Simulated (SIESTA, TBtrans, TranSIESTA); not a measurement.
# Au(111) with the stacking steps -: electron transport, part 3 of 3

A study of how the conductance of Au(111) with the stacking steps - changes with the level of theory. The current runs along the third cell vector; the first and last atoms are layers of the leads.

SIESTA 5.4.2, TranSIESTA 5.4.2 and TBtrans 5.4.2; PBE, numerical atomic orbitals (DZP), PseudoDojo norm-conserving files converted to PSML; other levels are named step by step (the session's first sound run).

So far, transmission at the Fermi level: step 4 (T(E) at 0 V, case PBE, DZP) 0.764; step 6 (case periodic cell) 0.764; step 8 (case basis TZP) 0.765.

**9. The junction at zero bias, case basis SZP**

This step: PBE, numerical atomic orbitals (SZP), PseudoDojo norm-conserving files converted to PSML; open system by non-equilibrium Green functions (TranSIESTA 5.4.2).

Changed here: basis SZP. A smaller basis is cheaper as a rule and a larger one more complete; the conductance shows what that is worth. The electrode was run again at this level first.

DEV.fdf

```
SystemLabel DEV
NumberOfAtoms 14
NumberOfSpecies 1
%block ChemicalSpeciesLabel
  1 79 Au
%endblock ChemicalSpeciesLabel
LatticeConstant 1.0 Ang
%block LatticeVectors
  2.948635 0.000000 0.000000
  1.474318 2.553593 0.000000
  0.000000 0.000000 33.705709
%endblock LatticeVectors
AtomicCoordinatesFormat Ang
%block AtomicCoordinatesAndAtomicSpecies
  0.000000 0.000000 1.203775 1
  1.474318 0.851198 3.611326 1
  2.948635 1.702395 6.018877 1
  0.000000 0.000000 8.426427 1
  1.474318 0.851198 10.833978 1
  2.948635 1.702395 13.241528 1
  1.474318 0.851198 15.649079 1
  2.948635 1.702395 18.056630 1
  0.000000 0.000000 20.464180 1
  1.474318 0.851198 22.871731 1
  2.948635 1.702395 25.279282 1
  0.000000 0.000000 27.686832 1
  1.474318 0.851198 30.094383 1
  2.948635 1.702395 32.501933 1
%endblock AtomicCoordinatesAndAtomicSpecies
XC.Functional GGA
XC.Authors PBE
PAO.BasisSize SZP
PAO.EnergyShift 0.01 Ry
PAO.SplitNorm 0.15
Mesh.Cutoff 300 Ry
ElectronicTemperature 300 K
Spin non-polarized
MaxSCFIterations 200
SCF.MustConverge true
SCF.DM.Tolerance 0.002
SCF.H.Tolerance 0.03 eV
TS.SCF.DM.Tolerance 0.0001
TS.SCF.H.Tolerance 2.205e-04 Ry
SCF.Mixer.Method Pulay
SCF.Mixer.Weight 0.05
SCF.Mixer.History 10
WriteMullikenPop 1
%block kgrid.MonkhorstPack
  10 0 0 0.0
  0 10 0 0.0
  0 0 2 0.0
%endblock kgrid.MonkhorstPack
%block TS.Elecs
  Left
  Right
%endblock TS.Elecs
%block TS.Elec.Left
  HS ELEC.TSHS
  DM-init bulk
  chemical-potential Left
  semi-inf-direction -A3
  electrode-position 1
  bulk true
  Eta 0.0001 eV
  Out-of-core true
  tbt.Out-of-core false
%endblock TS.Elec.Left
%block TS.Elec.Right
  HS ELEC.TSHS
  DM-init bulk
  chemical-potential Right
  semi-inf-direction +A3
  electrode-position end -1
  bulk true
  Eta 0.0001 eV
  Out-of-core true
  tbt.Out-of-core false
%endblock TS.Elec.Right
%block TS.ChemPots
  Left
  Right
%endblock TS.ChemPots
%block TS.ChemPot.Left
  mu V/2
  contour.eq
    begin
      C-Left
      T-Left
    end
%endblock TS.ChemPot.Left
%block TS.Contour.C-Left
  part circle
  from -130.0 eV + V/2 to -10 kT + V/2
  points 40
  method g-legendre
%endblock TS.Contour.C-Left
%block TS.Contour.T-Left
  part tail
  from prev to inf
  points 10
  method g-fermi
%endblock TS.Contour.T-Left
%block TS.ChemPot.Right
  mu -V/2
  contour.eq
    begin
      C-Right
      T-Right
    end
%endblock TS.ChemPot.Right
%block TS.Contour.C-Right
  part circle
  from -130.0 eV - V/2 to -10 kT - V/2
  points 40
  method g-legendre
%endblock TS.Contour.C-Right
%block TS.Contour.T-Right
  part tail
  from prev to inf
  points 10
  method g-fermi
%endblock TS.Contour.T-Right
TS.Elecs.Neglect.Principal true
TS.Contours.Eq.Pole 2.5 eV
%block TS.Contours.nEq
  neq
%endblock TS.Contours.nEq
%block TS.Contour.nEq.neq
  part line
  from -|V|/2 - 5 kT to |V|/2 + 5 kT
  delta 0.02 eV
  method mid-rule
%endblock TS.Contour.nEq.neq
Diag.ParallelOverK true
SaveElectrostaticPotential true
DM.UseSaveDM true
SolutionMethod transiesta
TS.Voltage 0 eV
TS.SCF.dQ.Converge false
TS.Contours.nEq.Eta 0.005 eV
```

On the command line:

```bash
> OMP_NUM_THREADS=1 mpirun -n 4 siesta DEV.fdf > szp.scf0.out
```

Log:

```text
[...]
initatomlists: Number of atoms, orbitals, and projectors:     14   182   350
siesta: k-grid: Number of k-points = 116
ts: Voltage                                         =    0.0000 Volts
Attempting to read DM, EDM from TSDE file... Failed...
Attempting to read DM from file... Failed...
InitMesh: MESH = 30 x 30 x 360 = 324000
[...]
iscf     Eharris(eV)        E_KS(eV)     FreeEng(eV)     dDmax    Ef(eV) dHmax(eV)
[...]
ts-scf:   10   -63743.097937   -63743.112008   -63743.112008  0.000188 -2.834149  0.286367
[...]
ts-scf:   12   -63743.133169   -63743.118098   -63743.118098  0.000205 -2.834149  0.049930
ts-q:   151.454    56.454     0.547    56.454     0.547  0.242E-02
ts-scf:   13   -63743.121284   -63743.119247   -63743.119247  0.000028 -2.834149  0.000441
[...]
SCF Convergence by DM+H criterion
max |DM_out - DM_in|         :     0.0000284217
max |H_out - H_in|      (eV) :     0.0004410985
     Q(TS) - Q(dev)          :     0.0024206496
SCF cycle converged after 13 iterations
Total charge                  [Q]  :    266.00242
Excess charge                [dQ]  :  2.42065E-03
siesta:         Total =  -56434.030100
siesta:         Fermi =      -2.834149
Job completed
```

The job ended after 45 s (4 MPI ranks of Intel Xeon Platinum 8488C (Sapphire Rapids), shared host; peak memory 0.79 GiB).

The open region is not held to a fixed charge; it ends 0.0024 electron over neutrality, which is small.

**10. T(E) at 0 V, case basis SZP**

This step: PBE, numerical atomic orbitals (SZP), PseudoDojo norm-conserving files converted to PSML; open system by non-equilibrium Green functions (TBtrans 5.4.2).

TBT.fdf

```
TS.Voltage 0 eV
%block TBT.k
  18 0 0 0.0
  0 18 0 0.0
  0 0 1 0.0
%endblock TBT.k
%block TBT.Contour.line
  from -1.02 eV to 1.02 eV
  delta 0.04 eV
  method mid-rule
%endblock TBT.Contour.line
TBT.T.Bulk true
TBT.DOS.Gf true
TBT.T.Eig 0
TBT.Elecs.Eta 0.0001 eV
%include DEV.fdf
```

On the command line:

```bash
> OMP_NUM_THREADS=1 mpirun -n 4 tbtrans TBT.fdf > szp.tbt0.out
```

Log:

```text
[set-up: chosen lines alone; mixer, timer, moment and ruler lines and repeats of a warning are left out throughout]
                           *  WELCOME TO TBtrans  *
reinit: Reading from file TBT.fdf
reinit: System Label: DEV
tbt: Number of transport k-points = 164
tbt: Electronic temperature (reference)             =  300.0000 K
tbt: No applied bias
tbt:           >> Electrodes <<
tbt: >> Left
tbt:   Chemical shift                               =    0.000000 eV
tbt:   Electronic temperature                       =  300.000000 K
[...]
tbt:   Electronic temperature                       =  300.000000 K
tbt:   Electrode self-energy imaginary Eta          =  0.1000E-03 eV
ts:              >> TBtrans contour <<
 Left principal cell is perfect!
 Right principal cell is perfect!
Region (8): [A]-device
  [ 4 -- 11 ]
  [ 1 -- 3 ]
  [ 4 -- 5 ]
  [ 12 -- 14 ]
  [ 10 -- 11 ]
Region (5): [TRI] device region
tbt: [memory] sum of electrode and sparse: 2.168 MB
tbt: Estimated file size of DEV.TBT.nc: 5.911 MB
[...]
Currents (ensure entire Fermi function window):
Left -> Right, V [V] / I [A]:  0.00000     V /  0.00000     A
Left -> Right, V [V] / P [W]:  0.00000     V /  0.00000     W
```

Elapsed: 22 s, on 4 MPI ranks; peak memory 0.19 GiB.

One spin. The transmission by energy, zero at the Fermi level:

energy (eV), transmission and a bar from the least value:
```
   -1.000      0.641 
   -0.920      0.650 #
   -0.880      0.653 #
   -0.800      0.655 ##
   -0.720      0.656 ##
   -0.640      0.658 ##
   -0.600      0.657 ##
   -0.520      0.661 ###
   -0.440      0.666 ###
   -0.360      0.673 ####
   -0.320      0.709 #########
   -0.240      0.759 ###############
   -0.160      0.751 ##############
   -0.120      0.755 ###############
   -0.040      0.763 ################
    0.000      0.766 ################
    0.040      0.769 ################
    0.120      0.776 #################
    0.160      0.780 ##################
    0.240      0.786 ###################
    0.320      0.793 ###################
    0.360      0.795 ####################
    0.440      0.781 ##################
    0.520      0.785 ##################
    0.600      0.788 ###################
    0.640      0.770 ################
    0.720      0.793 ###################
    0.800      0.866 #############################
    0.880      0.872 ##############################
    0.920      0.874 ##############################
    1.000      0.876 ##############################
```

The conductance is 0.766 G0, within 0.5 % of that of the case PBE, DZP. Per area that is a resistance of 0.00127 Ω µm², or 0.0616 fΩ m² once the contact resistance of the lead's 0.8053 channels (thermal mean) is taken off.

**11. The junction at zero bias, case basis TZP, energy shift 0.002 Ry**

This step: PBE, numerical atomic orbitals (TZP), PseudoDojo norm-conserving files converted to PSML; open system by non-equilibrium Green functions (TranSIESTA 5.4.2).

Changed here: basis TZP, energy shift 0.002 Ry. A smaller basis is cheaper as a rule and a larger one more complete; the conductance shows what that is worth. The electrode was run again at this level first.

DEV.fdf: that of step 9 with these lines changed.

```diff
@@ -31,4 +31,4 @@
 XC.Authors PBE
-PAO.BasisSize SZP
-PAO.EnergyShift 0.01 Ry
+PAO.BasisSize TZP
+PAO.EnergyShift 0.002 Ry
 PAO.SplitNorm 0.15
```

On the command line:

```bash
> OMP_NUM_THREADS=1 mpirun -n 4 siesta DEV.fdf > long.scf0.out
```

Log:

```text
[...]
initatomlists: Number of atoms, orbitals, and projectors:     14   350   350
siesta: k-grid: Number of k-points = 116
ts: Voltage                                         =    0.0000 Volts
Attempting to read DM, EDM from TSDE file... Failed...
Attempting to read DM from file... Failed...
InitMesh: MESH = 30 x 30 x 360 = 324000
[...]
iscf     Eharris(eV)        E_KS(eV)     FreeEng(eV)     dDmax    Ef(eV) dHmax(eV)
[...]
ts-scf:   15   -63791.240429   -63791.286665   -63791.286665  0.002848 -3.791108  0.081043
[...]
ts-scf:   17   -63791.262900   -63791.286811   -63791.286811  0.000586 -3.791108  0.002577
ts-q:   151.898    56.901     0.101    56.901     0.102  0.313E-02
ts-scf:   18   -63791.289045   -63791.287911   -63791.287911  0.000084 -3.791108  0.002807
[...]
SCF Convergence by DM+H criterion
max |DM_out - DM_in|         :     0.0000838970
max |H_out - H_in|      (eV) :     0.0028071451
     Q(TS) - Q(dev)          :     0.0031285465
SCF cycle converged after 18 iterations
Total charge                  [Q]  :    266.00313
Excess charge                [dQ]  :  3.12855E-03
siesta:         Total =  -56452.774979
siesta:         Fermi =      -3.791108
Job completed
```

Elapsed: 4.9 min, on 4 MPI ranks; peak memory 1.1 GiB.

The open region is not held to a fixed charge; it ends 0.0031 electron over neutrality, which is small.

**12. Transmission at zero bias, case basis TZP, energy shift 0.002 Ry**

This step: PBE, numerical atomic orbitals (TZP), PseudoDojo norm-conserving files converted to PSML; open system by non-equilibrium Green functions (TBtrans 5.4.2).

TBT.fdf is that of step 10.

On the command line:

```bash
> OMP_NUM_THREADS=1 mpirun -n 4 tbtrans TBT.fdf > long.tbt0.out
```

Log:

```text
[set-up: chosen lines alone; mixer, timer, moment and ruler lines and repeats of a warning are left out throughout]
                           *  WELCOME TO TBtrans  *
reinit: Reading from file TBT.fdf
reinit: System Label: DEV
tbt: Number of transport k-points = 164
tbt: Electronic temperature (reference)             =  300.0000 K
tbt: No applied bias
tbt:           >> Electrodes <<
tbt: >> Left
tbt:   Chemical shift                               =    0.000000 eV
tbt:   Electronic temperature                       =  300.000000 K
[...]
tbt:   Electronic temperature                       =  300.000000 K
tbt:   Electrode self-energy imaginary Eta          =  0.1000E-03 eV
ts:              >> TBtrans contour <<
 Left principal cell is perfect!
 Right principal cell is perfect!
Region (8): [A]-device
  [ 4 -- 11 ]
  [ 1 -- 3 ]
  [ 4 -- 6 ]
  [ 12 -- 14 ]
  [ 9 -- 11 ]
Region (4): [TRI] device region
tbt: [memory] sum of electrode and sparse: 9.216 MB
tbt: Estimated file size of DEV.TBT.nc: 11.273 MB
[...]
Currents (ensure entire Fermi function window):
Left -> Right, V [V] / I [A]:  0.00000     V /  0.00000     A
Left -> Right, V [V] / P [W]:  0.00000     V /  0.00000     W
```

It took 1.7 min on 4 MPI ranks; peak memory 0.28 GiB.

One spin. The transmission by energy, zero at the Fermi level:

energy (eV), transmission and a bar from the least value:
```
   -1.000      0.630 
   -0.920      0.642 #
   -0.880      0.648 ##
   -0.800      0.654 ###
   -0.720      0.655 ###
   -0.640      0.657 ###
   -0.600      0.658 ###
   -0.520      0.659 ###
   -0.440      0.664 ####
   -0.360      0.670 #####
   -0.320      0.723 ###########
   -0.240      0.755 ###############
   -0.160      0.768 ################
   -0.120      0.755 ###############
   -0.040      0.763 ################
    0.000      0.766 ################
    0.040      0.769 #################
    0.120      0.776 #################
    0.160      0.779 ##################
    0.240      0.787 ###################
    0.320      0.793 ###################
    0.360      0.795 ####################
    0.440      0.799 ####################
    0.520      0.784 ##################
    0.600      0.840 #########################
    0.640      0.844 #########################
    0.720      0.882 ##############################
    0.800      0.873 #############################
    0.880      0.877 #############################
    0.920      0.878 ##############################
    1.000      0.879 ##############################
```

The conductance is 0.766 G0, within 0.5 % of that of the case PBE, DZP. By hand: Mott's formula S = −(π²k²T/3e) d ln T/dE has the factor 7.33 µV/K × eV at 300 K; T(−0.05 eV) = 0.7618 and T(+0.05 eV) = 0.7699 give a slope of 0.106 per eV and S ≈ -0.776 µV/K, against -0.747 from the full integral. Per area that is a resistance of 0.00127 Ω µm², or 0.0622 fΩ m² once the contact resistance of the lead's 0.8054 channels (thermal mean) is taken off.

**13. The ladder of levels**

This step: transmission of one junction over levels of basis, functional and code, with cost (SIESTA post-processed).

The levels are set side by side. They share one geometry, unless a row names other leads, so they differ by the settings that each row names.

Times from shared hosts. Ladder, by row:

```tsv
level	program	T at E_F, sum over listed spins	conductance (G0)	r.m.s. of T(E) from the first row	core-minutes, all zero-bias steps
PBE, DZP	TBtrans	0.764	0.7639	0	13.8
periodic cell	TBtrans	0.7644	0.7644	0.004169	8.14
basis TZP	TBtrans	0.7653	0.7653	0.003972	23.57
basis SZP	TBtrans	0.7663	0.7662	0.02023	4.91
basis TZP, energy shift 0.002 Ry	TBtrans	0.7659	0.7659	0.004693	29.44
```

1e-10 stands for smaller values and for energies where a level's lead has no channel. The transmission by energy, zero at the Fermi level:

```tsv
energy (eV)	PBE, DZP	periodic cell	basis TZP	basis SZP	basis TZP, energy shift 0.002 Ry
-1.000	0.628	0.630	0.628	0.641	0.630
-0.920	0.641	0.642	0.641	0.650	0.642
-0.840	0.650	0.651	0.650	0.654	0.652
-0.760	0.654	0.654	0.655	0.655	0.655
-0.680	0.655	0.655	0.655	0.657	0.656
-0.600	0.655	0.655	0.655	0.657	0.658
-0.520	0.659	0.659	0.659	0.661	0.659
-0.440	0.664	0.665	0.664	0.666	0.664
-0.360	0.670	0.672	0.670	0.673	0.670
-0.280	0.742	0.743	0.741	0.753	0.745
-0.200	0.760	0.760	0.761	0.746	0.762
-0.120	0.753	0.753	0.754	0.755	0.755
-0.040	0.761	0.761	0.762	0.763	0.763
0.000	0.764	0.764	0.765	0.766	0.766
0.040	0.767	0.768	0.768	0.769	0.769
0.120	0.774	0.774	0.775	0.776	0.776
0.200	0.781	0.782	0.783	0.783	0.783
0.280	0.788	0.789	0.790	0.790	0.790
0.360	0.794	0.795	0.796	0.795	0.795
0.440	0.798	0.798	0.800	0.781	0.799
0.520	0.784	0.784	0.785	0.785	0.784
0.600	0.838	0.840	0.840	0.788	0.840
0.680	0.847	0.874	0.848	0.773	0.848
0.760	0.866	0.866	0.870	0.832	0.870
0.840	0.873	0.874	0.876	0.870	0.876
0.920	0.877	0.877	0.878	0.874	0.878
1.000	0.879	0.879	0.879	0.876	0.879
```

**14. What came out**

| Quantity | Value |
| --- | --- |
| conductance, PBE, DZP | 0.764 G₀ |
| conductance, periodic cell | 0.764 G₀ |
| conductance, basis TZP | 0.765 G₀ |
| conductance, basis SZP | 0.766 G₀ |
| conductance, basis TZP, energy shift 0.002 Ry | 0.766 G₀ |

The conductance is 0.764 G0 by PBE, DZP and spans 0.764 (PBE, DZP) to 0.766 G0 (basis SZP) over the 5 levels of the ladder counted here; side tests aren't counted. So the choice moves it by 0.30 %; the share of each level's own lead channels that is reflected runs from 4.9 to 5.1 %. In the case PBE, DZP the junction passes 95 % of what the lead's channels allow, close to ballistic. Among rungs that give a conductance the cost spans 4.9 to 29 core-minutes on shared hosts, where costs within about 30 % count as alike and the number of cycles enters too; among the ladder's rungs the cheapest within 10 % of the conductance by PBE, DZP is basis SZP, a match at the Fermi level that need not hold over the whole curve. The geometry stands as built, unrelaxed. The transverse mesh and the energy step were not refined, so the conductance is not shown to be converged. TranSIESTA warns that the electrodes have fewer than the 20 k-points along the current that it recommends. Spin-orbit coupling is left out. Of the session's 19 records, 7 are not shown: repeated electrode runs and relaxations, cycles of the same form as earlier ones, some side tests of settings, or summaries that rest on unsound runs.

[Logs are printed without paths, hosts, clocks, repeated set-up lines and the standing remarks that a program may print on its own settings, such as how far it seeks lower states.]

[Hosts, paths, dates, database ids (printed as entryN), source tags and the programs' standing remarks are cut or masked in the printed files.]

[The hand estimate by Mott's formula is printed only where it lies within 25 % of the full integral.]
